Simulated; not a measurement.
# Puckered GeSe monolayer in a perpendicular field, part 2 of 2

Aim: how the puckered GeSe monolayer screens a field along its normal, and what the field does to its bands. A positive field points along +c.

Plane-wave DFT, PBE-D3(BJ), built-in PAW (set soft_1); PAW set soft_1.

So far. Step 2 (Relaxing the slab): The lattice constant a goes from 4.260 to 4.246 Å.

## Step 3: Atoms held, field 0

A sawtooth potential applies the field, turning back in the middle of the vacuum. With the dipole correction the typed value is the field outside the slab. The induced dipole is small, so the SCF threshold is tight.

The cell differs from the one that the last finished run ended in (c 36.196 → 20.592 Å).

input.yaml

```yaml
crystal:
  lattice:
    - [4.2463173731, 0.0, 0.0]
    - [0.0, 3.9583594324, 0.0]
    - [0.0, 0.0, 20.5922559713]
  atoms:
    - { symbol: Ge, position: [0.0415994297, 0.0, 0.4410790846] }
    - { symbol: Se, position: [0.4584005703, 0.5, 0.4370575042] }
    - { symbol: Se, position: [0.9584005703, 0.0, 0.5629424958] }
    - { symbol: Ge, position: [0.5415994297, 0.5, 0.5589209154] }
kpoints:
  mp_grid: { grid: [10, 12, 1] }
  band_path:
    path:
      - [0, 0, 0]
      - [0.5, 0, 0]
      - [0.5, 0.5, 0]
      - [0, 0, 0]
      - [0, 0.5, 0]
      - [0.5, 0.5, 0]
    npoints: 16
hamiltonian:
  xc: pbe
  dispersion: d3bj
  pseudopotentials: { kind: paw, paw: { folder: soft_1 } }
scf:
  occupations: { method: fermi_dirac, width: 0.02585 }
  convergence: { dr2_threshold: 1.0e-10 }
efield:
  axis: 3
  dipole_correction: true
  ramp_position: 0.97
  ramp_width: 0.06
  amplitude: 0
output:
  dos: { projected: true, e_range: [-6, 5] }
  write_potential: true
  write_density: true
  volumetric_format: npy
  elf: true
```

Started as:

```console
$ dft run input.yaml --threads 2 --pin off --max-ram 3072MiB --backend cpu --events-out ev --progress --plain --runs-dir out
```

Numbers of over 12 decimals in the logs are rounded to 6 here.

The log of the run:

```text
[...]
Crystal: 4 atoms, lattice volume = 346.124 Å³
Basis set: ecut = 420 eV, 6751 PW (Γ)
Bands: 36, of which v1, the nominal top of the filled ones, is band 30 counted from 1 (29 counted from 0)
Symmetry: 2 space group operations
k-points: 42 of 120 (time reversal used)
[...]
SCF iter   1: F=—  HF=-19530.143566 eV  |F-HF|=—  |Δ(HF+E_count)|=         —  Δρ=1.35e-2  dr2=9.92e-1  ethr=1.65e-3  p=0.000 e·Å  D=4.33e-15 V/Å  ΔV_dip=-0.00 eV  dr2_dipole=1.62e-11  V_vac-E_F(+/−)=5.00/5.00 eV  ⟨swp⟩=1.0  Hψ=8506  notcnv=0
efield: sawtooth ramp at fractional position 0.9700 (set: `efield.ramp_position`, or a place that a band, a saddle search or an elastic batch's reference lends), width 0.0600; the density the first Hamiltonian is built on has a dipole p = 0.000 e·Å; the dipole correction subtracts the counter field D = 4.33e-15 V/Å, which shifts the + side's vacuum level by -0.00 eV against the − side's; the planar-averaged density in the ramp window peaks in size at 2.7e-6 e/Å³
[...]
SCF iter   2: F=—  HF=-19529.910118 eV  |F-HF|=—  |Δ(HF+E_count)|=   2.33e-1  Δρ=6.17e-3  dr2=1.09e-1  ethr=1.65e-3  p=0.000 e·Å  D=9.56e-6 V/Å  ΔV_dip=-0.00 eV  dr2_dipole=4.88e-9  V_vac-E_F(+/−)=4.47/4.47 eV  ⟨swp⟩=3.0  Hψ=2408  notcnv=0  defer=8
[...]
SCF iter  12: F=-19529.901174 eV  HF=-19529.901174 eV  |F-HF|=3.64e-11  |Δ(HF+E_count)|=  1.06e-10  Δρ=8.20e-8  dr2=2.20e-11  ethr=1.00e-12  p=-0.000 e·Å  D=-2.91e-7 V/Å  ΔV_dip=0.00 eV  dr2_dipole=4.05e-13  V_vac-E_F(+/−)=3.93/3.93 eV  ⟨swp⟩=9.1  Hψ=4174  notcnv=0
SCF 1 converged in 12 iterations: F = -19529.901174 eV  dr2 = 2.20e-11
[...]
NSCF: frozen V_eff on 81 k-points
efield: sawtooth ramp at fractional position 0.9700 (kept from the solve that this one continues, or follows in the run), width 0.0600; the density the first Hamiltonian is built on has a dipole p = -0.000 e·Å; the dipole correction subtracts the counter field D = -2.91e-7 V/Å, which shifts the + side's vacuum level by +0.00 eV against the − side's; the planar-averaged density in the ramp window peaks in size at 2.7e-6 e/Å³
WARN: The output density's exchange-correlation potential varies sharply where the density is thin. Do not read a vacuum level from v_tot or v_xc, or from such a field of the output density. On a cell that repeats whose density bears no net charge and no dipole along the vacuum's axis use v_es (v_loc + v_h of the components); under efield.dipole_correction with no amplitude use v_es + v_field, which holds any externa [...]
SCF converged after 12 iterations
Free energy (F): -19529.901174 eV
[...]
Internal energy: -19529.901174 eV  (E = F + TS)
E sigma→0 (E₀):  -19529.901174 eV
Fermi energy:    -0.494022 eV
Dipole field:    D = 0.000000 V/Å  (p = 0.000001 e·Å, saw-weighted, corrected)
Work function:   Φ+ = 3.9275 eV   Φ− = 3.9276 eV
Levels:          The Fermi level and band energies are counted from a zero that moves with the ramp; work functions are not
[...]
--- Band table (eV; the first three rows and the last of 42) ---
  k-point 0: bands = [... 26 lower, -4.3354, -2.9625, -2.9338, -1.8325, 0.4938, 1.7340, 2.4195, 2.9734, ... 2 higher]
  k-point 1: bands = [... 26 lower, -4.2775, -3.0685, -2.7025, -1.8512, 0.5018, 1.9457, 2.3065, 2.7526, ... 2 higher]
  k-point 2: bands = [... 26 lower, -4.1161, -3.0635, -2.3767, -1.9257, 0.5444, 1.7537, 2.1938, 2.3600, ... 2 higher]
  k-point 41: bands = [... 26 lower, -4.8168, -4.8168, -2.9334, -2.9334, 2.1038, 2.1038, 4.0095, 4.0095, ... 2 higher]
```

The job ended after 48 s (2 threads of Intel Xeon Platinum 8259CL at 2.50GHz (Skylake/Cascade Lake), shared host; peak memory 1 GiB).

This step gave:

```
gap on the k-mesh                  : 1.113 eV
dipole along the normal            : 6.89e-7 e·Å
gap along the path                 : 1.118 eV
smallest direct gap along the path : 1.133 eV
ionisation energy, upper face      : 4.485 eV
electron affinity, upper face      : 3.367 eV
gap, the smaller of path and mesh  : 1.113 eV
```

Running mean over a fixed 2.7 Å (it still follows the layers) of the planar mean; the ramp of the sawtooth is left out. Electron's electrostatic potential energy less the Fermi level against z:

```
z (Å)  electron's electrostatic potential energy less the Fermi level (eV)
  3.0                                                                 3.93
  3.5                                                                 3.93
  4.0                                                                 3.93
  4.5                                                                 3.93
  5.0                                                                 3.92
  5.5                                                                 3.92
  6.0                                                                 3.88
  6.5                                                                 3.71
  7.0                                                                 2.98
  7.5                                                                 1.33
  8.0                                                               -0.532
  8.5                                                                -2.09
  9.0                                                                -2.70
  9.5                                                                -3.17
 10.0                                                                -3.61
 10.5                                                                -3.63
 11.0                                                                -3.29
 11.5                                                                -2.77
 12.0                                                                -2.27
 12.5                                                               -0.871
 13.0                                                                0.997
 13.5                                                                 2.72
 14.0                                                                 3.64
 14.5                                                                 3.86
 15.0                                                                 3.91
 15.5                                                                 3.92
 16.0                                                                 3.93
 16.5                                                                 3.93
 17.0                                                                 3.93
 17.5                                                                 3.93
```

The density of states has structure finer than the step of the table below, so its rows give means over 0.25 eV, whole bins alone (the curve runs from -6 to 2.24 eV). Peaks (eV: height): -4.480: 4.16, -4.150: 5.30, -2.640: 5.58, -2.440: 6.06, -1.400: 5.99, 1.110: 6.91, 1.770: 4.06.

Table of density of states by energy, zero at the Fermi level of the run, which the smearing sets inside the gap; means over each step:

```
energy (eV)  density of states (states/eV a cell)
      -5.75                                     0
      -5.50                                  1.11
      -5.25                                  1.11
      -5.00                                  1.10
      -4.75                                  1.17
      -4.50                                  2.30
      -4.25                                  3.74
      -4.00                                  3.92
      -3.75                                  3.14
      -3.50                                  2.85
      -3.25                                  2.50
      -3.00                                  3.11
      -2.75                                  3.62
      -2.50                                  4.20
      -2.25                                  1.72
      -2.00                                  1.42
      -1.75                                  2.22
      -1.50                                  4.67
      -1.25                                  2.67
      -1.00                                  1.06
      -0.75                                 0.317
      -0.50                                0.0179
      -0.25                                     0
       0.00                                     0
       0.25                                     0
       0.50                                0.0270
       0.75                                 0.776
       1.00                                  4.11
       1.25                                  2.93
       1.50                                  2.55
       1.75                                  3.37
       2.00                                  3.26
```

Projected DOS per atom over height of the atomic layer and energy from the Fermi level. Layers: GeSe GeSe from below.

Ten even steps from '_' (0.00 states/eV) to '@' (0.91 states/eV), each cell a mean:
```
%%%%
%%%%
####
%%%%
____
____
____
____
::::
@@@@
%%%%
----
%%%%
@@@@
####
####
@@@@
@@@@
====
----
::::
____
```
Columns: height of the atomic layer (Å) from 9.04 to 11.6; rows upwards: energy from the Fermi level (eV) from -5.96 to 2.23.

Electronic bands along the path, in eV, zero at the Fermi level of the run, which the smearing sets inside the gap:

```
  point  band 27  band 28  band 29  band 30  band 31  band 32  band 33  band 34
      Γ    -3.84    -2.47    -2.44    -1.34     0.99     2.23     2.91     3.47
halfway    -3.19    -2.28    -1.74    -1.27     1.19     1.51     2.17     2.49
      X    -2.55    -2.55    -1.02    -1.02     1.01     1.01     1.66     1.66
halfway    -3.37    -3.37    -2.07    -2.07     2.32     2.32     2.95     2.95
      S    -4.32    -4.32    -2.44    -2.44     2.60     2.60     4.50     4.50
halfway    -3.56    -2.52    -1.99    -1.08     1.04     1.63     1.91     3.53
      Γ    -3.84    -2.47    -2.44    -1.34     0.99     2.23     2.91     3.47
halfway    -3.38    -2.49    -1.58    -1.52     1.16     1.47     2.02     2.75
      Y    -2.73    -2.73    -1.41    -1.41     0.86     0.86     1.26     1.26
halfway    -3.53    -3.53    -2.23    -2.23     2.18     2.18     2.78     2.78
      S    -4.32    -4.32    -2.44    -2.44     2.60     2.60     4.50     4.50
```

ELF in the ca plane at fractional y = 0.000, with atoms of Ge and Se within 0.2 Å of it. It is the smooth field of the valence electrons, not physical close to the nuclei.

Ten even steps from '0' (0.00) to '9' (0.85), each cell a mean:
```
00000000000000003799853456883159985210000000
00000000000000001479876545786579864100000000
00000000000000000124665422578888642000000000
00000000000000000000111100256664210000000000
00000000000000000000000000012221000000000000
00000000000000000000000000000000000000000000
00000000000000000000112110001110000000000000
00000000000000000012343321235554210000000000
00000000000000000145554433578998742000000000
00000000000000001477633245888899974200000000
00000000000000003798737346884369985210000000
```
Columns run along c (16.0 Å, from fractional 0.05 to 0.83 of the cell), rows up along a (4.2 Å). Atoms in or near the plane, at fractional coordinates: Ge at (0.44, 0.04), Se at (0.56, 0.96).

Electrostatic potential energy in the ca plane at fractional y = 0.000, with atoms of Ge and Se within 0.2 Å of it. With pseudopotentials it is smooth inside the atoms' cores, unlike the true potential.

Ten even steps from '0' (-21 eV) to '9' (3 eV), each cell a mean:
```
99999999999999999997200016508971699999999999
99999999999999999998631267612412799999999999
99999999999999999999887788863237899999999999
99999999999999999999999999988889999999999999
99999999999999999999999999999999999999999999
99999999999999999999999999999999999999999999
99999999999999999999988899999999999999999999
99999999999999999998765678999899999999999999
99999999999999999997400047876568999999999999
99999999999999999986100005730114899999999999
99999999999999999986000005506951799999999999
```
Columns run along c (16.0 Å, from fractional 0.05 to 0.83 of the cell; values clipped at the 3rd and 97th percentile), rows up along a (4.2 Å). Atoms in or near the plane, at fractional coordinates: Ge at (0.44, 0.04), Se at (0.56, 0.96).

Valence density in the ca plane at fractional y = 0.000, with atoms of Ge and Se within 0.2 Å of it. It is the smooth field of the valence electrons, not physical close to the nuclei.

Ten steps, logarithmic in the rise over the least value, from '0' (0 e/Å³) to '9' (43 e/Å³), each cell a mean:
```
00000000000000000000146421138972100000000000
00000000000000000000111110124542100000000000
00000000000000000000000000011211000000000000
00000000000000000000000000000100000000000000
00000000000000000000000000000000000000000000
00000000000000000000000000000000000000000000
00000000000000000000000000000000000000000000
00000000000000000000001000000000000000000000
00000000000000000000123210011110000000000000
00000000000000000000268621112321000000000000
00000000000000000001379731127862100000000000
```
Columns run along c (16.0 Å, from fractional 0.05 to 0.83 of the cell), rows up along a (4.2 Å). Atoms in or near the plane, at fractional coordinates: Ge at (0.44, 0.04), Se at (0.56, 0.96).

The gap is 1.11 eV, with the valence edge 4.48 eV and the conduction edge 3.37 eV under the upper vacuum level.

## Step 4: Single point, field 0.1 V/Å

Changes to input.yaml since step 3:

```diff
@@ -31,7 +31,6 @@
   dipole_correction: true
-  ramp_position: 0.97
-  ramp_width: 0.06
-  amplitude: 0
+  ramp_position: 0.9466
+  ramp_width: 0.1068
+  amplitude: 0.1
 output:
-  dos: { projected: true, e_range: [-6, 5] }
   write_potential: true
@@ -39,2 +38 @@
   volumetric_format: npy
-  elf: true
```

The log of the run:

```text
[...]
Crystal: 4 atoms, lattice volume = 346.124 Å³
Basis set: ecut = 420 eV, 6751 PW (Γ)
Bands: 36, of which v1, the nominal top of the filled ones, is band 30 counted from 1 (29 counted from 0)
Symmetry: 2 space group operations
k-points: 42 of 120 (time reversal used)
[...]
k-point 0: bands = [... 26 lower, -4.3359, -2.9630, -2.9343, -1.8330, 0.4917, 1.7335, 2.4186, 2.8568, ... 2 higher]
  k-point 1: bands = [... 26 lower, -4.2780, -3.0690, -2.7030, -1.8517, 0.4998, 1.9451, 2.3059, 2.7513, ... 2 higher]
  k-point 2: bands = [... 26 lower, -4.1166, -3.0640, -2.3772, -1.9262, 0.5425, 1.7532, 2.1933, 2.3594, ... 2 higher]
  k-point 41: bands = [... 26 lower, -4.8180, -4.8165, -2.9358, -2.9319, 2.0969, 2.1094, 4.0031, 4.0133, ... 2 higher]
[key lines of the parts left out:]
SCF converged after 11 iterations
Free energy (F): -19529.903536 eV
Fermi energy:    -0.494542 eV
Dipole field:    D = 0.024702 V/Å  (p = 0.047250 e·Å, saw-weighted, corrected)
```

Wall time 43 s (2 threads); peak memory 0.9 GiB.

The dipole is 0.0472 e·Å, and the gap 1.113 eV.

## Step 5: Atoms held, field -0.1 V/Å

Changes to input.yaml since step 4:

```diff
@@ -33,3 +33,3 @@
   ramp_width: 0.1068
-  amplitude: 0.1
+  amplitude: -0.1
 output:
```

The log of the run:

```text
[...]
Crystal: 4 atoms, lattice volume = 346.124 Å³
Basis set: ecut = 420 eV, 6751 PW (Γ)
Bands: 36, of which v1, the nominal top of the filled ones, is band 30 counted from 1 (29 counted from 0)
Symmetry: 2 space group operations
k-points: 42 of 120 (time reversal used)
[...]
k-point 0: bands = [... 26 lower, -4.3359, -2.9630, -2.9343, -1.8330, 0.4917, 1.7335, 2.4186, 2.8565, ... 2 higher]
  k-point 1: bands = [... 26 lower, -4.2780, -3.0690, -2.7030, -1.8517, 0.4998, 1.9451, 2.3059, 2.7513, ... 2 higher]
  k-point 2: bands = [... 26 lower, -4.1166, -3.0640, -2.3772, -1.9262, 0.5425, 1.7532, 2.1933, 2.3594, ... 2 higher]
  k-point 41: bands = [... 26 lower, -4.8180, -4.8165, -2.9358, -2.9319, 2.0969, 2.1094, 4.0031, 4.0133, ... 2 higher]
[key lines of the parts left out:]
SCF converged after 11 iterations
Free energy (F): -19529.903536 eV
Fermi energy:    -0.494542 eV
Dipole field:    D = -0.024702 V/Å  (p = -0.047250 e·Å, saw-weighted, corrected)
```

It took 43 s on 2 threads; peak memory 0.89 GiB; 85 s of CPU time.

The dipole is -0.0472 e·Å, and the gap 1.113 eV.

## Step 6: Response, atoms held

This step: plane-wave DFT, PBE-D3(BJ), built-in PAW (set soft_1); response to a field along the normal, atoms held; PAW set soft_1.

The dipoles give the slope, and the difference of two potentials shows where the field is screened.

Numbers from this step:

```yaml
equivalent_conductor_thickness_p_eps_0ae: 5.087 Å
distance_between_the_outer_atoms: 2.592 Å
```

The dipole of the cell by applied field:

```
applied field (V/Å)  dipole of the cell (e·Å)
            -0.1000                   -0.0473
             0.0000                    6.9e-7
             0.1000                    0.0472
```

Local field over the applied field, running mean. From the potentials at -0.1 and 0.1 V/Å; running mean over 2.5 Å. The local field over applied field by z:

```
z (Å)  local field over applied field
 4.00                           0.999
 4.43                           0.999
 4.86                           0.996
 5.29                           0.991
 5.72                           0.977
 6.15                           0.946
 6.58                           0.881
 7.01                           0.766
 7.44                           0.609
 7.87                           0.447
 8.29                           0.300
 8.72                           0.171
 9.15                          0.0768
 9.58                          0.0359
10.01                          0.0366
10.58                          0.0366
11.01                          0.0359
11.44                          0.0768
11.87                           0.171
12.30                           0.300
12.73                           0.447
13.16                           0.609
13.59                           0.766
14.01                           0.881
14.44                           0.946
14.87                           0.977
15.30                           0.991
15.73                           0.996
16.16                           0.999
16.59                           0.999
```

Electrons, planar mean, per unit field. Induced electron density against z:

```
z (Å)  induced electron density (e/Å³ per V/Å)
 4.00                                   2.1e-6
 4.43                                   5.8e-6
 4.86                                   1.5e-5
 5.29                                   4.0e-5
 5.72                                   1.0e-4
 6.15                                   2.6e-4
 6.58                                   6.0e-4
 7.01                                  0.00134
 7.44                                  0.00268
 7.87                                  0.00410
 8.29                                  0.00335
 8.72                                   1.4e-4
 9.15                                  -4.8e-4
 9.58                                   1.5e-4
10.01                                   3.5e-4
10.58                                  -3.5e-4
11.01                                  -1.5e-4
11.44                                   4.8e-4
11.87                                  -1.4e-4
12.30                                 -0.00335
12.73                                 -0.00410
13.16                                 -0.00268
13.59                                 -0.00134
14.01                                  -6.0e-4
14.44                                  -2.6e-4
14.87                                  -1.0e-4
15.30                                  -4.0e-5
15.73                                  -1.5e-5
16.16                                  -5.8e-6
16.59                                  -2.1e-6
```

The smaller of the gaps on the path and on the k-mesh, counted as 0 under 0.03 eV. The gap stays at 1.11 eV for applied field from -0.1 to 0.1 V/Å.

By hand: between -0.1 and 0.1 V/Å the dipole changes by 0.09450 e·Å, a slope of 0.4725 e·Å²/V. A perfect conductor of thickness t has p = ε₀AEt, so t = 180.95 × 0.4725 / 16.808 = 5.09 Å (e/ε₀ = 180.95 V·Å, A in Å²).

The induced dipole is that of a conductor 5.09 Å thick.

## Step 7: Outcome

```yaml
gap_without_field: 1.11 eV
ionisation_energy_upper_face: 4.48 eV
electron_affinity_upper_face: 3.37 eV
equivalent_conductor_thickness_atoms_held: 5.09 Å
```

The induced dipole equals that of a perfect conductor 5.09 Å thick, while the outer atoms lie 2.59 Å apart; an out-of-plane ε follows only once a thickness t is chosen, by 1 − 1/ε = 5.09 Å / t. The gap stays within 0.01 eV of 1.11 eV over the fields run, up to 0.1 V/Å in size. Semilocal functionals give gaps that are too small, and excitons are not included. Spin-orbit coupling is left out.

[Logs are printed without paths, hosts, clocks, repeated set-up lines and the standing remarks that a program may print on its own settings, such as how far it seeks lower states.]

[Hosts, paths, dates, database ids (printed as entryN), source tags and the programs' standing remarks are cut or masked in the printed files.]

[Maps of the electrostatic potential energy from the program leave out the sawtooth potential of an applied field or a dipole correction, so their vacuum need not be flat; planar profiles and work functions include it.]

[The density of states shown here was stored with 400 of the rows of the run's finer table, so its peaks can read low, often by over a quarter, or be missed, and its means over a window can be off by a tenth or more.]
